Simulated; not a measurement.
## AlN (model cell, started as CsCl type): from the cell to its phonons

Wanted: phonon frequencies of AlN (model cell, started as CsCl type) and what follows from them.

Method: DFT LDA, scalar-relativistic, plane waves, PAW; PAW set soft_1.

The structure was built from a prototype and need not be the compound's stable phase.

## (1) Set-up

It takes space group Pm-3m (No. 221, cubic). Conventional cell: a = 2.396 Å, b = 2.396 Å, c = 2.396 Å, α = 90.00°, β = 90.00°, γ = 90.00°. Nearest to Al lie 8 N at 2.07 Å. N has 8 Al at 2.07 Å nearest. Farther neighbours and most contacts between anions are not listed.

## (2) Rough relaxation

The start is far from rest, so a relaxation with loose tolerances brings it close first.

The input, input.yaml:

```yaml
crystal:
  lattice:
    - [2.39577, 0.0, 0.0]
    - [0.0, 2.39577, 0.0]
    - [0.0, 0.0, 2.39577]
  atoms:
    - { symbol: Al, position: [0.0, 0.0, 0.0] }
    - { symbol: "N", position: [0.5, 0.5, 0.5] }
kpoints:
  mp_grid: { grid: [8, 8, 8] }
hamiltonian:
  xc: lda
  pseudopotentials: { kind: paw, paw: { folder: soft_1 }, xc_functional: pbe }
scf:
  occupations: { method: gaussian, width: 0.1 }
output:
  forces: true
  stress: true
  eigenvalues: true
relax:
  adjacent_minimum: "off"
  f_tol: 0.05
  max_steps: 80
  cell: { stress_tol: 0.5 }
```

Run with:

```console
dft run input.yaml --threads 4 --pin off --max-ram 10240MiB --backend cpu --events-out ev --progress --plain --runs-dir out
```

Numbers of over 12 decimals in the logs are rounded to 6 here.

The program printed:

```text
The last accepted step is kept in <dir> (removed where the run ends without a failure and the disk answers)
Engine: dft, aarch64-unknown-linux-gnu
Pseudopotentials: kind: paw
Pseudopotential: Al, paw, valence charge 3, recommended cutoff 420 eV (normal), soft_1/Al.paw
Pseudopotential: N, paw, valence charge 5, recommended cutoff 420 eV (normal), soft_1/N.paw
Functional definition: SPW92
[...]
--- Relaxed structure (5 steps of the walk, 5 accepted, 2 SCFs on fresh bases) ---
  F+E_penalty+E_count = -886.44253979 eV   max|allowed force component| = 6.620e-31 eV/Å   (the final SCF, on the basis selected at the relaxed cell)
  cell:  # Å, volume = 16.9579 Å³
    - [2.569159, 0, 0]
    - [0, 2.569159, 0]
    - [0, 0, 2.569159]
  atoms:
    - { symbol: Al, position: [0, 0, 0] }
    - { symbol: N, position: [0.5, 0.5, 0.5] }
[key lines of the parts left out:]
SCF converged after 7 iterations
Free energy (F): -886.442540 eV
Fermi energy:    12.307379 eV
P = ⅓ Tr σ = 0.1037 GPa (1.037 kbar)
```

Wall time 1.7 s (4 threads of Arm Neoverse V1, shared host); peak memory 0.25 GiB; 4.8 s of CPU time.

Step by step:

| step | energy less that of the first step (eV) | largest force component (eV/Å) | pressure (GPa) | volume (Å³) |
| --- | --- | --- | --- | --- |
| 1 | 0.0000 | 0.0000 | 69.65 | 13.75 |
| 2 | -0.3468 | 0.0000 | 38.33 | 14.81 |
| 3 | -0.5492 | 0.0000 | 7.24 | 16.34 |
| 4 | -0.5584 | 0.0000 | -0.41 | 16.85 |
| 5* | -0.5843 | 0.0000 | 1.56 | 16.85 |
| 6 | -0.5846 | 0.0000 | 0.11 | 16.96 |
| 7* | -0.5848 | 0.0000 | 0.10 | 16.96 |

Relaxation steps marked * repeat the geometry before them on a plane-wave basis chosen anew for their cell, so energy and pressure can jump there.

The run keeps the 48 symmetry operations that it works with, so distortions that break them were not tested.

| conventional cell, symmetrised | before | after | change |
| --- | --- | --- | --- |
| a (Å) | 2.396 | 2.569 | +7.2 % |
| b (Å) | 2.396 | 2.569 | +7.2 % |
| c (Å) | 2.396 | 2.569 | +7.2 % |
| volume (Å³/atom) | 6.88 | 8.48 | +23.3 % |

The relaxed structure:

```
Al N
1.0
     2.56916    0.00000    0.00000
     0.00000    2.56916    0.00000
     0.00000    0.00000    2.56916
Al N
1 1
Cartesian
  0.0000 0.0000 0.0000
  1.2846 1.2846 1.2846
```

This step gave:

```
pressure          : 0.1037 GPa
volume per atom   : 8.479 Å³
gap on the k-mesh : 0 eV
```

In this step the volume went from 6.88 to 8.48 Å³/atom.

## (3) Bringing the structure to rest

Harmonic phonons are second derivatives at a point where the forces vanish, and they are wanted at zero stress, so atoms and cell are relaxed first.

input.yaml, the sections that differ from step 2:

```yaml
crystal:
  lattice:
    - [2.5691593741, 0.0, 0.0]
    - [0.0, 2.5691593741, 0.0]
    - [0.0, 0.0, 2.5691593741]
  atoms:
    - { symbol: Al, position: [0.0, 0.0, 0.0] }
    - { symbol: "N", position: [0.5, 0.5, 0.5] }
kpoints:
  mp_grid: { grid: [16, 16, 16] }
relax:
  adjacent_minimum: "off"
  f_tol: 0.005
  max_steps: 80
  cell: { stress_tol: 0.05 }
# hamiltonian, scf, output: as in step 2
```

The program printed:

```text
[...]
Crystal: 2 atoms, lattice volume = 16.958 Å³
Basis set: ecut = 420 eV, 341 PW (Γ)
Bands: 8, of which v1, the nominal top of the filled ones, is band 4 counted from 1 (3 counted from 0)
Symmetry: 48 space group operations
[...]
k-points: 165 of 4096
[...]
0.000000       0.000000       0.002793
  P = ⅓ Tr σ = 0.0028 GPa (0.028 kbar)
--- Band table (eV; the first three rows and the last of 165) ---
[...]
--- Relaxed structure (3 steps of the walk, 3 accepted, 1 SCFs on fresh bases) ---
[...]
cell:  # Å, volume = 16.9702 Å³
    - [2.569778, 0, 0]
    - [0, 2.569778, 0]
    - [0, 0, 2.569778]
  atoms:
    - { symbol: Al, position: [0, 0, 0] }
    - { symbol: N, position: [0.5, 0.5, 0.5] }
[key lines of the parts left out:]
SCF converged after 7 iterations
Free energy (F): -886.445287 eV
Fermi energy:    12.294205 eV
```

It took 2.5 s on 4 threads; peak memory 0.29 GiB; 8.4 s of CPU time.

Little changed from the start: no atom moved by 0.005 Å and no cell edge by 0.1 %.

Numbers from this step:

- pressure: 0.002793 GPa
- volume per atom: 8.485 Å³

In this step the volume went from 8.48 to 8.49 Å³/atom.

## (4) Relaxing to small forces for the phonons

Phonons need a cell at rest on their own settings, so the relaxation is repeated with tight tolerances on forces and stress on the k mesh and occupations of the first response run.

input.yaml, the sections that differ from step 3:

```yaml
crystal:
  lattice:
    - [2.569778269, 0.0, 0.0]
    - [0.0, 2.569778269, 0.0]
    - [0.0, 0.0, 2.569778269]
  atoms:
    - { symbol: Al, position: [0.0, 0.0, 0.0] }
    - { symbol: "N", position: [0.5, 0.5, 0.5] }
scf:
  occupations: { method: methfessel_paxton, width: 0.2 }
relax:
  adjacent_minimum: "off"
  f_tol: 0.001
  max_steps: 60
  cell: { stress_tol: 0.01 }
# kpoints, hamiltonian, output: as in step 3
```

The program printed:

```text
[...]
Crystal: 2 atoms, lattice volume = 16.970 Å³
Basis set: ecut = 420 eV, 341 PW (Γ)
Bands: 8, of which v1, the nominal top of the filled ones, is band 4 counted from 1 (3 counted from 0)
Symmetry: 48 space group operations
[...]
k-points: 165 of 4096
[...]
P = ⅓ Tr σ = -0.0051 GPa (-0.051 kbar)
--- Band table (eV; the first three rows and the last of 165) ---
[...]
--- Relaxed structure (1 steps of the walk, 1 accepted, 1 SCFs on fresh bases) ---
[...]
cell:  # Å, volume = 16.9702 Å³
    - [2.569778269, 0.0, 0.0]
    - [0.0, 2.569778269, 0.0]
    - [0.0, 0.0, 2.569778269]
  atoms:
    - { symbol: Al, position: [0.0, 0.0, 0.0] }
    - { symbol: N, position: [0.500000, 0.500000, 0.500000] }
[key lines of the parts left out:]
SCF converged after 3 iterations
Free energy (F): -886.443961 eV
Fermi energy:    12.290006 eV
```

Wall time 1.5 s (4 threads); peak memory 0.29 GiB; 4.8 s of CPU time.

Little changed from the start: no atom moved by 0.005 Å and no cell edge by 0.1 %.

This step gave:

- pressure: -0.005069 GPa

The forces vanish by symmetry and the pressure is -0.005 GPa, within the tolerances set. The cell now holds 8.49 Å³/atom.

## (5) Zone-centre response

The zone centre comes first: it holds the modes that light can see, as far as symmetry allows. No field response is asked, since the mesh shows no gap.

Changes to input.yaml since step 4:

```diff
@@ -16,9 +16,4 @@
 output:
-  forces: true
-  stress: true
   eigenvalues: true
-relax:
-  adjacent_minimum: "off"
-  f_tol: 0.001
-  max_steps: 60
-  cell: { stress_tol: 0.01 }
+phonons:
+  method: dfpt
```

The program printed:

```text
[...]
Crystal: 2 atoms, lattice volume = 16.970 Å³
Basis set: ecut = 420 eV, 341 PW (Γ), exchange–correlation on 36×36×36 points (8 copies of the dense FFT grid, shifted against one another)
Bands: 8, of which v1, the nominal top of the filled ones, is band 4 counted from 1 (3 counted from 0)
Symmetry: 48 space group operations
k-points: 405 of 4096 (irreducible under 8 space group operations, time reversal used)
[...]
SCF iter   1: F=—  HF=-887.349381 eV  |F-HF|=—  |Δ(HF+E_count)|=         —  Δρ=1.17e-1  dr2=3.03e0  ethr=3.10e-3  ⟨swp⟩=4.9  Hψ=21692  notcnv=0
[...]
SCF iter   8: F=-886.443960 eV  HF=-886.443960 eV  |F-HF|=3.75e-12  |Δ(HF+E_count)|=  8.29e-11  S|Δr|=    0.00e0  Δρ=1.87e-7  dr2=4.72e-12  ethr=1.00e-12  ⟨swp⟩=3.8  Hψ=12670  notcnv=0
[...]
SCF 1 converged in 8 iterations: F = -886.443960 eV  dr2 = 4.72e-12
[...]
DFPT response loops at Γ: preconditioner auto → Kerker (q_TF=auto, 2.407 Å⁻¹) (partly filled bands, converged f_vac=0.000); β = 1.00, the filter's whole step (`scf.mixing.beta` (0.50) is not read by the response loops under this deck's `scf.mixing.preconditioner`; to damp them name `kerker` or `kerker_dos`, under which they read `scf.mixing.beta`, and type it under 1.00, their step now; both keys bind the ground state too); Broyden in place of MSR1
SCF converged after 8 iterations
[...]
Free energy (F): -886.443960 eV
[...]
Internal energy: -886.443838 eV  (E = F + TS)
E sigma→0 (E₀):  -886.443930 eV
Entropy (-TS):   -0.000122 eV (-0.061 meV/atom)
Fermi energy:    12.290005 eV
[...]
--- Band table (eV; the first three rows and the last of 405) ---
[...]
--- Phonons (Γ-DFPT): 2 representative perturbations + reference, on 405 of 4096 k-points (Σ response iterations 6) ---
  k mesh reduced under 8 symmetry operations, with k and −k counted as one. Each operation leaves every solved perturbation unchanged. A smaller set is not used because it would not reduce the number of displacements times k-points to solve
  ASR residual: 1.533e-4 → 0.000e0 eV/Å²; symmetrization residual: 1.109e-6 eV/Å²
  ASR residual per site (eV/Å²): 7.52e-6 1.53e-4
  Γ frequencies (cm⁻¹): -269.76 -269.76 -269.76 0.00 0.00 0.00
  non-analytic LO–TO correction: not included (Born effective charges unavailable; polar crystals: no LO–TO splitting at Γ)
```

It took 4.2 s on 4 threads; peak memory 0.42 GiB.

Numbers from this step:

```yaml
sum_rule_residual_before_enforcement: 1.53e-4 eV/Å²
point_group: m-3m
highest_optical_mode_at_the_zone_centre_no_lo_to_term: -269.8 cm⁻¹
lowest_optical_zone_centre_mode: -269.8 cm⁻¹
```

Patterns of degenerate modes are one choice out of their space. Modes at Γ, with each element's share of the kinetic energy (negative means imaginary):

| mode | frequency (cm⁻¹) | symmetry | Al % | N % |
| --- | --- | --- | --- | --- |
| 1 | -269.8 | T1u | 34 | 66 |
| 2 | -269.8 | T1u | 34 | 66 |
| 3 | -269.8 | T1u | 34 | 66 |
| 4 | 0.0 | acoustic | 66 | 34 |
| 5 | 0.0 | acoustic | 66 | 34 |
| 6 | 0.0 | acoustic | 66 | 34 |

Displacements in mode 2 (-269.8 cm⁻¹), the largest set to 1:
```
Al1  0.00  0.00 -0.52
N2   0.00  0.00  1.00
```

Before it was imposed, the acoustic sum rule was missed by 1.5e-4 eV/Å². Small misses are needed for a sound result but don't prove that mesh and cutoff are converged. The lowest optical mode is imaginary, 269.8i cm⁻¹, so the energy falls along it.

(Continued in part 2 of 2.)

[Logs are printed without paths, hosts, clocks, repeated set-up lines and the standing remarks that a program may print on its own settings, such as how far it seeks lower states.]

[Hosts, paths, dates, database ids (printed as entryN), source tags and the programs' standing remarks are cut or masked in the printed files.]
